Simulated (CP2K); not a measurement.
Consider fluoride tetrahydrate at its PBE geometry (Å).

```xyz
13

F     0.6492   -0.2019   -0.4450
O    -1.7501    0.7773   -1.1610
O     3.0449   -1.0895   -1.1557
O    -1.4809   -1.1824    0.9776
O    -0.3253    1.5761    1.3320
H    -1.6424    1.4384   -0.4478
H    -0.8388    0.3649   -1.1307
H     2.1174   -0.7546   -0.9412
H     3.4746   -1.0689   -0.2862
H    -2.0241   -0.7011    0.3182
H    -0.5876   -1.0572    0.5563
H    -0.8624    0.8468    1.7020
H     0.2254    1.0520    0.6815
```

Method: CP2K XAS_TDP, all-electron GAPW, PBEh(45%), aug-cc-pVDZ, TDA, no relativity.

Predict the bright core excitations at the F K edge.

Leading lines: F1 680.75 eV. The leading line of an atom is its first one with 35 % of the strongest within 2.5 eV of its lowest line over the strength cut. 

The first six lines of each atom computed with a strength over 0.0015:

```csv
atom,energy (eV),states,"strength, one atom"
F1 (takes 4 H bonds),680.75,1,0.0024
,680.80,1,0.0028
,683.45,1,0.0048
,683.55,1,0.0048
,683.85,1,0.0060
,684.39,1,0.0049
```

Lines are vertical, at one geometry, with no vibrational structure. Without a correction of the core level, line positions, and the gaps between valence and Rydberg lines, follow the share of exact exchange. These values hold no scalar relativity, about 0.7 eV for F 1s. Rydberg lines, and the discretised continuum above threshold, depend on the basis and the box. This is one low-energy arrangement of the cluster, relaxed without a dispersion correction; others exist. The ion (charge -1) is isolated, with no counter-ion or solvent. In an isolated anion many lines lie above the ionisation threshold and are held only by the finite basis.

Cost of the run (CP2K, core-level spectrum, PBEh(45%), all-electron, FH8O4, 13 atoms, charge -1, basis aug-cc-pVDZ): 60 s of wall time on 2 threads of Arm Neoverse V2, shared host.

[Banner, clock and machine lines of the logs are left out without a mark of their own.]

[Logs are printed without paths, hosts, clocks, repeated set-up lines and the standing remarks that a program may print on its own settings, such as how far it seeks lower states.]

[Hosts, paths, dates, database ids (printed as entryN), source tags and the programs' standing remarks are cut or masked in the printed files.]
